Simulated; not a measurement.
**CaTiO3 (model cell, started as cubic perovskite with Ti in the octahedra): a soft mode frozen in**

Wanted: the energy along a soft mode of CaTiO3 (model cell, started as cubic perovskite with Ti in the octahedra) and the structure at the end.

Program: an electronic-structure code. Level of theory: DFT PBEsol, scalar-relativistic, plane waves, PAW; PAW set soft_1. Results are calculated unless marked as measured.

### Step 1. Starting point

Symmetry: Pm-3m, No. 221, cubic system. Conventional cell: a = 3.841 Å, b = 3.841 Å, c = 3.841 Å, α = 90.00°, β = 90.00°, γ = 90.00°. Ca has 12 O at 2.72 Å nearest. Ti has 6 O at 1.92 Å nearest. Nearest to O lie 2 Ti at 1.92 Å and 4 Ca at 2.72 Å. Farther neighbours and most contacts between anions are not listed.

Coordinates:

```cif
data_structure
_symmetry_space_group_name_H-M 'P 1'
_symmetry_Int_Tables_number 1
_cell_length_a 3.8415
_cell_length_b 3.8415
_cell_length_c 3.8415
_cell_angle_alpha 90.000
_cell_angle_beta 90.000
_cell_angle_gamma 90.000
_cell_volume 56.69
loop_
_atom_site_label
_atom_site_type_symbol
_atom_site_fract_x
_atom_site_fract_y
_atom_site_fract_z
_atom_site_occupancy
Ca1 Ca 0.00000 0.00000 0.00000 1
Ti2 Ti 0.50000 0.50000 0.50000 1
O3 O 0.50000 0.50000 0.00000 1
O4 O 0.50000 0.00000 0.50000 1
O5 O 0.00000 0.50000 0.50000 1
```

### Step 2. Phonons on a q mesh

The cell comes from relaxations at this level that are not shown. Stability and thermal properties need the whole zone. Linear response on a 4×4×4 q mesh gives force constants as far as a supercell of that size would, and the tensors from the zone-centre run are typed in so that the long-range dipole term is interpolated apart.

The input, input.yaml:

```yaml
crystal:
  lattice:
    - [3.8414739575, 0.0, 0.0]
    - [0.0, 3.8414739575, 0.0]
    - [0.0, 0.0, 3.8414739575]
  atoms:
    - { symbol: Ca, position: [0.0, 0.0, 0.0] }
    - { symbol: Ti, position: [0.5, 0.5, 0.5] }
    - { symbol: O, position: [0.5, 0.5, 0.0] }
    - { symbol: O, position: [0.5, 0.0, 0.5] }
    - { symbol: O, position: [0.0, 0.5, 0.5] }
kpoints:
  mp_grid: { grid: [8, 8, 8] }
hamiltonian:
  xc: pbesol
  pseudopotentials: { kind: paw, paw: { folder: soft_1 }, xc_functional: pbe }
scf:
  occupations: { method: fixed }
output:
  eigenvalues: true
phonons:
  method: dfpt
  qmesh: [4, 4, 4]
  temperatures: { t_max: 1000, t_step: 50 }
  qpath:
    path:
      - [[0.0, 0.0, 0.0], [0.0, 0.5, 0.0], [0.5, 0.5, 0.0], [0.0, 0.0, 0.0], [0.5, 0.5, 0.5], [0.0, 0.5, 0.0]]
      - [[0.5, 0.5, 0.5], [0.5, 0.5, 0.0]]
    npoints: 10
  non_analytic_term:
    high_frequency_dielectric_tensor: [[6.2775, 0.0, 0.0], [0.0, 6.2775, 0.0], [0.0, 0.0, 6.2775]]
    born_effective_charges:
      - { species: Ca, tensor: [[2.5789, 0.0, 0.0], [0.0, 2.5789, 0.0], [0.0, 0.0, 2.5789]] }
      - { species: Ti, tensor: [[7.2581, 0.0, 0.0], [0.0, 7.2581, 0.0], [0.0, 0.0, 7.2581]] }
      - { species: O, tensor: [[-2.0228, 0.0, 0.0], [0.0, -2.0228, 0.0], [0.0, 0.0, -5.7914]] }
      - { species: O, tensor: [[-2.0228, 0.0, 0.0], [0.0, -5.7914, 0.0], [0.0, 0.0, -2.0228]] }
      - { species: O, tensor: [[-5.7914, 0.0, 0.0], [0.0, -2.0228, 0.0], [0.0, 0.0, -2.0228]] }
    source: "zone-centre run at this cell"
```

Run with:

```console
> dft run input.yaml --threads 8 --pin off --max-ram 16384MiB --backend cpu --events-out ev --progress --plain --runs-dir out
```

Numbers of over 12 decimals in the logs are rounded to 6 here.

Log:

```text
Engine: dft, x86_64-unknown-linux-gnu
Pseudopotentials: kind: paw
Pseudopotential: Ca, paw, valence charge 10, recommended cutoff 420 eV (normal), soft_1/Ca.paw
Pseudopotential: Ti, paw, valence charge 12, recommended cutoff 420 eV (normal), soft_1/Ti.paw
Pseudopotential: O, paw, valence charge 6, recommended cutoff 420 eV (normal), soft_1/O.paw
Functional definition: PBEsol
  exchange = pbesol_x
  correlation = pbesol_c
Crystal: 5 atoms, lattice volume = 56.688 Å³
Basis set: ecut = 420 eV, 1141 PW (Γ), exchange–correlation on 54×54×54 points (8 copies of the dense FFT grid, shifted against one another)
Bands: 25, of which v1, the nominal top of the filled ones, is band 20 counted from 1 (19 counted from 0)
Symmetry: 48 space group operations
k-points: 35 of 512
Non-local potential: Ca, projectors of the file, l = 0: 3, l = 1: 2, l = 2: 2
Non-local potential: Ti, projectors of the file, l = 0: 3, l = 1: 2, l = 2: 3, l = 3: 1
Non-local potential: O, projectors of the file, l = 0: 2, l = 1: 2, l = 2: 1
PAW form: soft (Blöchl's): semilocal exchange-correlation on the pseudo side does not see the compensation charge
PAW frozen core: Ca, regenerated for the run's functional, and the local potential with it (the file was generated under x = pbe(κ = 0.804, μ = 0.219515), c = pbe(β = 0.066725))
PAW frozen core: Ti, regenerated for the run's functional, and the local potential with it (the file was generated under x = pbe(κ = 0.804, μ = 0.219515), c = pbe(β = 0.066725))
PAW frozen core: O, regenerated for the run's functional, and the local potential with it (the file was generated under x = pbe(κ = 0.804, μ = 0.219515), c = pbe(β = 0.066725))
PAW one-centre angular grid: Ca, 110 points (default); XC on 64 Gauss nodes
PAW one-centre angular grid: Ti, 590 points (default); XC on 64 Gauss nodes
PAW one-centre angular grid: O, 110 points (default); XC on 64 Gauss nodes
Initial density: superposition of atomic densities (chi_scale 0.1, normalization cell, long waves kept (reshape's long-wave potential 0.00 eV rms))
Initial wavefunctions: pseudopotential atomic-orbital guess
Functional: x = pbesol(κ = 0.804, μ = 0.123457), c = pbesol(β = 0.046)
SCF iter   1: F=—  HF=-5958.733941 eV  |F-HF|=—  |Δ(HF+E_count)|=         —  Δρ=5.74e-2  dr2=1.53e0  ethr=3.10e-3  ⟨swp⟩=4.8  Hψ=3505  notcnv=0  defer=59
preconditioner: auto → Resta (q_TF=auto, 2.574 Å⁻¹)  ε∞=5.0  [insulator: Δε(μ)=1.828 eV  Ē_g=13.510 eV  n_scr=18 (ndim 8)  ℏωp=27.0 eV  f_vac=0.000  ε∞_Penn≈5.0]
SCF iter   2: F=—  HF=-5958.437704 eV  |F-HF|=—  |Δ(HF+E_count)|=   2.96e-1  Δρ=2.77e-2  dr2=3.86e-1  ethr=3.10e-3  ⟨swp⟩=2.4  Hψ=1815  notcnv=0  defer=62
SCF iter   3: F=—  HF=-5958.419901 eV  |F-HF|=—  |Δ(HF+E_count)|=   1.78e-2  Δρ=1.45e-2  dr2=8.88e-2  ethr=9.66e-4  ⟨swp⟩=2.8  Hψ=2009  notcnv=0  defer=74
SCF iter   4: F=—  HF=-5958.412486 eV  |F-HF|=—  |Δ(HF+E_count)|=   7.41e-3  Δρ=6.57e-3  dr2=2.25e-2  ethr=2.22e-4  ⟨swp⟩=2.8  Hψ=1382  notcnv=0  defer=81
SCF iter   5: F=—  HF=-5958.411603 eV  |F-HF|=—  |Δ(HF+E_count)|=   8.83e-4  Δρ=1.96e-3  dr2=1.87e-3  ethr=5.61e-5  ⟨swp⟩=2.5  Hψ=1253  notcnv=0  defer=92
SCF iter   6: F=—  HF=-5958.412073 eV  |F-HF|=—  |Δ(HF+E_count)|=   4.70e-4  Δρ=4.26e-4  dr2=1.00e-4  ethr=4.66e-6  ⟨swp⟩=2.1  Hψ=1270  notcnv=0  defer=95
SCF iter   7: F=—  HF=-5958.412151 eV  |F-HF|=—  |Δ(HF+E_count)|=   7.79e-5  Δρ=7.31e-5  dr2=3.31e-6  ethr=2.51e-7  ⟨swp⟩=2.2  Hψ=1253  notcnv=0  defer=58
SCF iter   8: F=—  HF=-5958.412150 eV  |F-HF|=—  |Δ(HF+E_count)|=   1.59e-6  Δρ=1.11e-5  dr2=6.82e-8  ethr=8.26e-9  ⟨swp⟩=2.3  Hψ=1394  notcnv=0  defer=53
SCF iter   9: F=—  HF=-5958.412150 eV  |F-HF|=—  |Δ(HF+E_count)|=   2.95e-8  Δρ=1.52e-6  dr2=1.03e-9  ethr=1.71e-10  ⟨swp⟩=2.1  Hψ=1320  notcnv=0  defer=53
SCF iter  10: F=—  HF=-5958.412150 eV  |F-HF|=—  |Δ(HF+E_count)|=  1.99e-10  Δρ=2.05e-7  dr2=1.56e-11  ethr=2.57e-12  ⟨swp⟩=2.0  Hψ=1252  notcnv=0  defer=53
SCF iter  11: F=-5958.412150 eV  HF=-5958.412150 eV  |F-HF|=9.09e-13  |Δ(HF+E_count)|=  2.73e-12  Δρ=2.96e-8  dr2=5.50e-13  ethr=1.00e-12  ⟨swp⟩=11.0  Hψ=5211  notcnv=0
SCF 1 converged in 11 iterations: F = -5958.412150 eV  dr2 = 5.50e-13
  greatest PAW one-centre occupation: 0.998 electrons in one spin orbital (limit 2), on the Ti atom at site 1 (counted from 0), in its partial waves of l = 0
NSCF: frozen V_eff on 35 k-points
NSCF: frozen V_eff on 125 k-points
DFPT response loops at q = (0, 0, 0) (fractional): preconditioner auto → none (the input reference at scf.mixing.eps_inf says where Resta's filter doesn't serve); β = 0.50; Broyden in place of MSR1
NSCF: frozen V_eff on 400 k-points
DFPT response loops at q = (0, 0, 0.25) (fractional): preconditioner auto → Resta (q_TF=auto, 2.574 Å⁻¹)  ε∞=5.6 (no band partly filled); β = 1.00, the filter's whole step (`scf.mixing.beta` (0.50) is not read by the response loops at its default; to damp them type it under 1.00, their step now; it binds the ground state too); Broyden in place of MSR1
NSCF: frozen V_eff on 250 k-points
DFPT response loops at q = (0, 0, -0.5) (fractional): mixed as the last ones told, above
NSCF: frozen V_eff on 640 k-points
DFPT response loops at q = (0, 0.25, 0.25) (fractional): mixed as the last ones told, above
NSCF: frozen V_eff on 400 k-points
DFPT response loops at q = (0, 0.25, -0.5) (fractional): mixed as the last ones told, above
NSCF: frozen V_eff on 250 k-points
DFPT response loops at q = (0, -0.5, -0.5) (fractional): mixed as the last ones told, above
NSCF: frozen V_eff on 1024 k-points
DFPT response loops at q = (0.25, 0.25, 0.25) (fractional): mixed as the last ones told, above
NSCF: frozen V_eff on 640 k-points
DFPT response loops at q = (0.25, 0.25, -0.5) (fractional): mixed as the last ones told, above
NSCF: frozen V_eff on 400 k-points
DFPT response loops at q = (0.25, -0.5, -0.5) (fractional): mixed as the last ones told, above
NSCF: frozen V_eff on 250 k-points
DFPT response loops at q = (-0.5, -0.5, -0.5) (fractional): mixed as the last ones told, above
SCF converged after 11 iterations
Free energy (F): -5958.412150 eV
Harris-Foulkes:  -5958.412150 eV  (|F-HF|=9.09e-13)
Internal energy: -5958.412150 eV  (E = F + TS)
E sigma→0 (E₀):  -5958.412150 eV
Fermi energy:    9.386389 eV
--- Per-component energies (eV) ---
  E_band       = -275.863639
  E_kinetic    = 1039.873223
  E_local      = -2489.271646  (includes V_loc(G=0)·N_el)
  E_nonlocal   = 307.181632
  E_hartree    = 908.755889
  E_xc         = -456.940023
  E_vxc        = -579.173273  (∫ρ·V_xc dr)
  E_paw        = -2329.262140  (= ΣΔE_a)
  E_vpaw       = -371.987595  (= ΣTr[D̂ρ^β])
  E_aug_tail   = 0.002268  (compensation charges beyond the density's cutoff)
  E_ewald      = -2939.115396
  E_core_change = 0.364043  (= ΣΔE_core)
  E_smearing   = -0.000000  (= −TS)
  E_closure    = 0.000000  (closes the sum)
  Σ components = -5958.412150   (vs F -5958.412150, Δ=0.00e0)
--- Band table (eV; the first three rows and the last of 35) ---
  k-point 0: bands = [... 16 lower, 8.1539, 8.9513, 8.9513, 8.9513, 11.2801, 11.2801, 11.2801, 13.9229, ... 1 higher]
  k-point 1: bands = [... 16 lower, 8.0114, 8.4216, 8.8591, 8.8591, 11.3086, 11.6650, 11.6650, 14.0163, ... 1 higher]
  k-point 2: bands = [... 16 lower, 7.4610, 7.7002, 8.7453, 8.7453, 11.3800, 12.4422, 12.4422, 14.0695, ... 1 higher]
  k-point 34: bands = [... 16 lower, 4.9663, 9.3864, 9.3864, 9.3864, 14.0947, 14.0947, 14.0947, 15.1710, ... 1 higher]
--- Phonons (Γ-DFPT): 4 representative perturbations + reference (Σ response iterations 12) ---
  ASR residual: 1.943e-4 → 0.000e0 eV/Å²; symmetrization residual: 7.045e-6 eV/Å²
  ASR residual per site (eV/Å²): 3.82e-6 4.64e-5 1.94e-4 1.94e-4 1.94e-4
  Γ frequencies (cm⁻¹): -141.97 -141.97 -141.97 0.00 0.00 0.00 148.06 148.06 148.06 173.81 173.81 173.81 586.30 586.30 586.30
--- Phonons (arbitrary-q DFPT): 10 irreducible q on the 4×4×4 mesh ---
  q = [0.0000, 0.0000, 0.0000] (star 1, of the zone-centre solve; hermiticity 8.98e-7, symmetrization 3.28e-13): -141.97 -141.97 -141.97 -0.00 0.00 0.00 148.06 148.06 148.06 173.81 173.81 173.81 586.30 586.30 586.30
  q = [0.0000, 0.0000, 0.2500] (star 6, 9 solved perturbations in 1560 linear systems a pass and spin channel, the states on 200 of 512 k-point pairs; hermiticity 2.28e-7, symmetrization 2.71e-14): -95.31 -95.31 76.49 76.49 155.24 155.78 155.78 184.58 212.08 222.30 222.30 472.48 576.51 576.51 825.60
  q = [0.0000, 0.0000, -0.5000] (star 3, 9 solved perturbations in 975 linear systems a pass and spin channel, the states on 125 of 512 k-point pairs; hermiticity 1.88e-7, symmetrization 4.87e-14): 42.80 42.80 84.76 84.76 130.29 130.29 199.94 209.55 262.42 284.13 284.13 528.77 564.88 564.88 809.91
  q = [0.0000, 0.2500, 0.2500] (star 12, 9 solved perturbations in 2460 linear systems a pass and spin channel, the states on 320 of 512 k-point pairs; hermiticity 2.65e-7, symmetrization 2.22e-14): -94.76 -44.92 50.53 102.77 131.36 181.70 200.25 204.37 229.48 319.08 363.47 469.44 566.43 590.84 845.96
  q = [0.0000, 0.2500, -0.5000] (star 12, 15 solved perturbations on 200 of 512 k-point pairs; hermiticity 1.98e-7, symmetrization 1.13e-14): -100.51 53.58 61.25 68.49 127.01 192.08 210.00 238.33 282.13 384.66 386.74 515.98 554.35 582.38 841.31
  q = [0.0000, -0.5000, -0.5000] (star 3, 9 solved perturbations in 975 linear systems a pass and spin channel, the states on 125 of 512 k-point pairs; hermiticity 2.09e-7, symmetrization 1.40e-13): -197.19 18.64 18.64 75.84 127.31 234.04 234.04 280.00 280.00 437.67 494.95 494.95 541.60 573.82 853.36
  q = [0.2500, 0.2500, 0.2500] (star 8, 4 solved perturbations in 1376 linear systems a pass and spin channel, the states on 512 of 512 k-point pairs; hermiticity 2.25e-7, symmetrization 1.01e-13): -79.91 -79.91 -68.89 74.73 74.73 88.46 297.31 302.15 302.15 365.43 365.43 465.27 578.80 578.80 865.14
  q = [0.2500, 0.2500, -0.5000] (star 12, 9 solved perturbations in 2460 linear systems a pass and spin channel, the states on 320 of 512 k-point pairs; hermiticity 1.80e-7, symmetrization 8.72e-14): -120.98 -86.01 -59.07 68.00 73.21 96.69 298.48 311.83 374.85 382.28 404.39 501.23 565.38 571.97 865.87
  q = [0.2500, -0.5000, -0.5000] (star 6, 9 solved perturbations in 1560 linear systems a pass and spin channel, the states on 200 of 512 k-point pairs; hermiticity 1.97e-7, symmetrization 1.16e-14): -202.71 -107.94 -107.94 86.42 86.42 87.78 316.39 371.35 371.35 430.78 477.34 477.34 554.70 560.09 876.20
  q = [-0.5000, -0.5000, -0.5000] (star 1, 4 solved perturbations in 350 linear systems a pass and spin channel, the states on 125 of 512 k-point pairs; hermiticity 9.27e-8, symmetrization 7.98e-14): -208.25 -208.25 -208.25 94.87 94.87 94.87 423.85 423.85 423.85 445.77 445.77 445.77 544.91 544.91 888.63
  sum rule: each row above includes the acoustic sum rule's correction from the zone centre's row sums; it moved no ω² by more than (1.82 cm⁻¹)²
  mesh force constants: q→R imaginary residual 1.40e-18; ASR residual 1.943e-4 → 0.000e0 eV/Å²; symmetrization residual 1.776e-14 eV/Å²
  interpolated dispersion: 63 rows × 15 modes
  density of states and harmonic sums: on the 16×16×16 q-mesh, interpolated from the force constants of a 4×4×4 supercell (with the dipole–dipole term of supplied tensors)
  largest difference from the sums on the solved wave vectors: F 6.61e-2 eV, S 9.08e-5 and C_V 2.45e-5 eV/K
  zero-point energy: 0.272969 eV/cell   skipped modes (ω ≤ 0): 315, of them read as no rigid motion or as one in doubt: 312 (1.870e0 modes/cell left out, lowest -208.25 cm⁻¹)   left out of the sums: 1.25e-1 of the cell's modes: C_V's classical limit lies that fraction below 3 k_B per atom; for a crystal, a wire or a layer, F and S can be off by more, and a phonons.interpolated_qmesh denser along its periods is the remedy for the sampling
```

Wall time 6.2 min (8 threads of Intel Xeon at 2.70GHz, shared host); peak memory 2.1 GiB; 39 min of CPU time.

This step gave:

| Property | Result |
| --- | --- |
| gap on the k-mesh | 1.894 eV |
| volume per atom | 11.34 Å³ |
| sum-rule residual before enforcement | 1.94e-4 eV/Å² |
| lowest frequency on the path | -208.2 cm⁻¹ |
| point group | m-3m |
| highest frequency on the path or at a solved wavevector | 888.6 cm⁻¹ |
| highest optical mode at the zone centre (no LO-TO term) | 586.3 cm⁻¹ |
| lowest optical zone-centre mode | -142.0 cm⁻¹ |
| lowest mode on the q mesh (acoustic modes at Γ apart) | -208.2 cm⁻¹ |

Frequencies (cm⁻¹) solved at each irreducible wavevector; negative means imaginary. Frequencies by wavevector, by row:

| q in reciprocal lattice units | star | mode 1 | mode 2 | mode 3 | mode 4 | mode 13 | mode 14 | mode 15 |
| --- | --- | --- | --- | --- | --- | --- | --- | --- |
| 0 0 0 | 1 | -142 | -142 | -142 | 0 | 586.3 | 586.3 | 586.3 |
| 0 0 0.25 | 6 | -95.3 | -95.3 | 76.5 | 76.5 | 576.5 | 576.5 | 825.6 |
| 0 0 -0.5 | 3 | 42.8 | 42.8 | 84.8 | 84.8 | 564.9 | 564.9 | 809.9 |
| 0 0.25 0.25 | 12 | -94.8 | -44.9 | 50.5 | 102.8 | 566.4 | 590.8 | 846 |
| 0 0.25 -0.5 | 12 | -100.5 | 53.6 | 61.2 | 68.5 | 554.4 | 582.4 | 841.3 |
| 0 -0.5 -0.5 | 3 | -197.2 | 18.6 | 18.6 | 75.8 | 541.6 | 573.8 | 853.4 |
| 0.25 0.25 0.25 | 8 | -79.9 | -79.9 | -68.9 | 74.7 | 578.8 | 578.8 | 865.1 |
| 0.25 0.25 -0.5 | 12 | -121 | -86 | -59.1 | 68 | 565.4 | 572 | 865.9 |
| 0.25 -0.5 -0.5 | 6 | -202.7 | -107.9 | -107.9 | 86.4 | 554.7 | 560.1 | 876.2 |
| -0.5 -0.5 -0.5 | 1 | -208.2 | -208.2 | -208.2 | 94.9 | 544.9 | 544.9 | 888.6 |

Interpolated from a 4×4×4 q mesh, with the LO-TO term (at Γ the limit along the path; where Γ stands inside the path, tables give the limit on arrival). Phonon branches along the path, in cm⁻¹:

| point | branch 1 | branch 2 | branch 3 | branch 4 | branch 12 | branch 13 | branch 14 | branch 15 |
| --- | --- | --- | --- | --- | --- | --- | --- | --- |
| Γ | -142 | -142 | 0 | 0 | 429 | 586 | 586 | 830 |
| halfway | -95 | -95 | 76 | 76 | 472 | 576 | 576 | 826 |
| X | 43 | 43 | 85 | 85 | 529 | 565 | 565 | 810 |
| halfway | -100 | 54 | 61 | 68 | 516 | 554 | 582 | 841 |
| M | -197 | 19 | 19 | 76 | 495 | 542 | 574 | 853 |
| halfway | -95 | -45 | 50 | 103 | 469 | 566 | 591 | 846 |
| Γ | -142 | -142 | 0 | 0 | 429 | 586 | 586 | 830 |
| halfway | -80 | -80 | -69 | 75 | 465 | 579 | 579 | 865 |
| R | -208 | -208 | -208 | 95 | 446 | 545 | 545 | 889 |
| halfway | -121 | -86 | -59 | 68 | 501 | 565 | 572 | 866 |
| X | 43 | 43 | 85 | 85 | 529 | 565 | 565 | 810 |
| jump to R | -208 | -208 | -208 | 95 | 446 | 545 | 545 | 889 |
| halfway | -203 | -108 | -108 | 86 | 477 | 555 | 560 | 876 |
| M | -197 | 19 | 19 | 76 | 495 | 542 | 574 | 853 |

Symmetry leaves 10 wavevectors to solve. The lowest mode among them, the acoustic zeros apart, lies at q = (-0.5, -0.5, -0.5) and is imaginary, 208.2i cm⁻¹, so the energy falls along it.

### Step 3. The mode frozen in, largest atomic shift 0 Å

The mode followed lies at q = (-0.5, -0.5, -0.5) with frequency 208.2i cm⁻¹ and is 3-fold degenerate, the softest among the wavevectors solved. At small amplitude the distorted cell has space group no. 167 by a symmetry search on the positions. The undistorted cell that holds it gives the zero of energy on the same k mesh.

System of this step: CaTiO3 (model cell, started as cubic perovskite with Ti in the octahedra). The structure is cubic, space group Pm-3m (No. 221). The conventional cell has a = 3.841 Å, b = 3.841 Å, c = 3.841 Å, α = 90.00°, β = 90.00°, γ = 90.00°. Nearest to Ca lie 12 O at 2.72 Å. Nearest to Ti lie 6 O at 1.92 Å. Nearest to O lie 2 Ti at 1.92 Å and 4 Ca at 2.72 Å. Farther neighbours and most contacts between anions are not listed.

The input, input.yaml:

```yaml
crystal:
  lattice:
    - [3.8414739575, 3.8414739575, 0.0]
    - [3.8414739575, 0.0, 3.8414739575]
    - [3.8414739575, 0.0, -3.8414739575]
  atoms:
    - { symbol: Ca, position: [0.0, 0.5, 0.5] }
    - { symbol: Ca, position: [0.0, 0.0, 0.0] }
    - { symbol: Ti, position: [0.5, 0.25, 0.75] }
    - { symbol: Ti, position: [0.5, 0.75, 0.25] }
    - { symbol: O, position: [0.5, 0.5, 0.5] }
    - { symbol: O, position: [0.5, 0.0, 0.0] }
    - { symbol: O, position: [0.0, 0.5, 0.0] }
    - { symbol: O, position: [0.0, 0.0, 0.5] }
    - { symbol: O, position: [0.5, 0.0, 0.5] }
    - { symbol: O, position: [0.5, 0.5, 0.0] }
kpoints:
  mp_grid: { grid: [8, 8, 8] }
hamiltonian:
  xc: pbesol
  pseudopotentials: { kind: paw, paw: { folder: soft_1 }, xc_functional: pbe }
scf:
  occupations: { method: gaussian, width: 0.02 }
output:
  forces: true
  stress: true
  eigenvalues: true
```

Log:

```text
[...]
Crystal: 10 atoms, lattice volume = 113.377 Å³
Basis set: ecut = 420 eV, 2229 PW (Γ), exchange–correlation on 80×80×80 points (8 copies of the dense FFT grid, shifted against one another)
Bands: 50, of which v1, the nominal top of the filled ones, is band 40 counted from 1 (39 counted from 0)
Symmetry: 96 space group operations
[...]
k-points: 29 of 512
[...]
k-point 0: bands = [... 36 lower, 8.9512, 9.3863, 9.3863, 9.3863, 11.2801, 11.2801, 11.2801, 13.9229, ... 5 higher]
  k-point 1: bands = [... 36 lower, 8.7957, 9.2609, 9.2609, 9.3335, 11.4518, 11.4987, 11.4987, 13.9769, ... 5 higher]
  k-point 2: bands = [... 36 lower, 8.4949, 8.9524, 8.9524, 9.1861, 11.8513, 11.9572, 11.9572, 13.6968, ... 5 higher]
  k-point 28: bands = [... 36 lower, 8.0497, 8.0497, 8.6718, 8.6718, 12.5265, 12.5265, 13.4046, 13.4046, ... 5 higher]
[key lines of the parts left out:]
SCF converged after 8 iterations
Free energy (F): -11916.824371 eV
Fermi energy:    10.333217 eV
P = ⅓ Tr σ = -0.0050 GPa (-0.050 kbar)
```

It took 2.8 s on 8 threads; peak memory 0.66 GiB.

Numbers from this step:

- pressure: -0.004983 GPa
- energy from the undistorted cell: 0 meV/atom

At this level the gap is 1.89 eV on the k-mesh of the self-consistent run, which can miss the band edges.

(Part 1 of 3 ends here.)

[Logs are printed without paths, hosts, clocks, repeated set-up lines and the standing remarks that a program may print on its own settings, such as how far it seeks lower states.]

[Hosts, paths, dates, database ids (printed as entryN), source tags and the programs' standing remarks are cut or masked in the printed files.]
